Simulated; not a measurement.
# Calculated records

**Graphene on SnS2: bands of a van der Waals stack**

The cell holds 30 atoms: 18 C, 8 S and 4 Sn. Its edges and angles: a = 7.360 Å, b = 7.360 Å, c = 20.272 Å, α = 90.0°, β = 90.0°, γ = 120.0°. It derives from C and SnS2. How the cell was made: stack; lower: SnS2; upper: graphene; cells lower: 4; cells upper: 9; strain percent: 0.11.; then relaxed. Regions: upper, 18 atoms (18 C); lower, 12 atoms (8 S and 4 Sn). Vacuum lies along c.

```yaml
method: DFT, LDA, plane-wave PAW, default files, scalar-relativistic
program: unnamed code
settings_of_one_run: cutoff 420 eV, 6×6×1 k-mesh, Fermi-Dirac occupations, smearing width 0.05 eV, photon energies (21.2, 100, 400, 1486.7, 5950) eV, gaussian fwhm 0.35 eV, lorentzian fwhm at zero 0.05 eV, sample temperature 20 K, light linear, emission gaussian fwhm 0.5 eV, emission angle 75 deg from the normal, DOS method Gaussian, spectral half width 0.15 eV, supercell matrix ([3, 3, 0], [-3, 0, 0], [0, 0, 1]), paw, dipole on, PAW set soft 2
cost: 3 runs, 9.6 min in all on 4 threads of Arm Neoverse V1, shared host (the runs of this entry)
notes: The program’s warnings: xc potential rough in thin density. Spin–orbit coupling is left out, which matters for the heavy atoms here.
least_gap_of_the_main_run_on_its_meshes_and_path: under 0.05 eV or none
work_function_upper_face: 4.71 eV
strongest_listed_peak_within_13_ev_of_the_zero_at_1486p7_ev: 12.5 eV binding, mostly S 3s
strongest_listed_peak_within_13_ev_of_the_zero_at_21p2_ev: 6.4 eV binding, mostly C 2p
```

Graphene on SnS2 has no clear gap on its mesh. At 21.2 eV the valence spectrum has its highest listed peaks within 10.8 eV at 3.5 eV (C 2p), 4.5 eV (C 2p), 5.2 eV (C 2p), 6.4 eV (C 2p) and 7.2 eV (C 2p).

[Logs are printed without paths, hosts, clocks, repeated set-up lines and the standing remarks that a program may print on its own settings, such as how far it seeks lower states.]

[Hosts, paths, dates, database ids (printed as entryN), source tags and the programs' standing remarks are cut or masked in the printed files.]

[Maps of the electrostatic potential energy from the program leave out the sawtooth potential of an applied field or a dipole correction, so their vacuum need not be flat; work functions include it.]
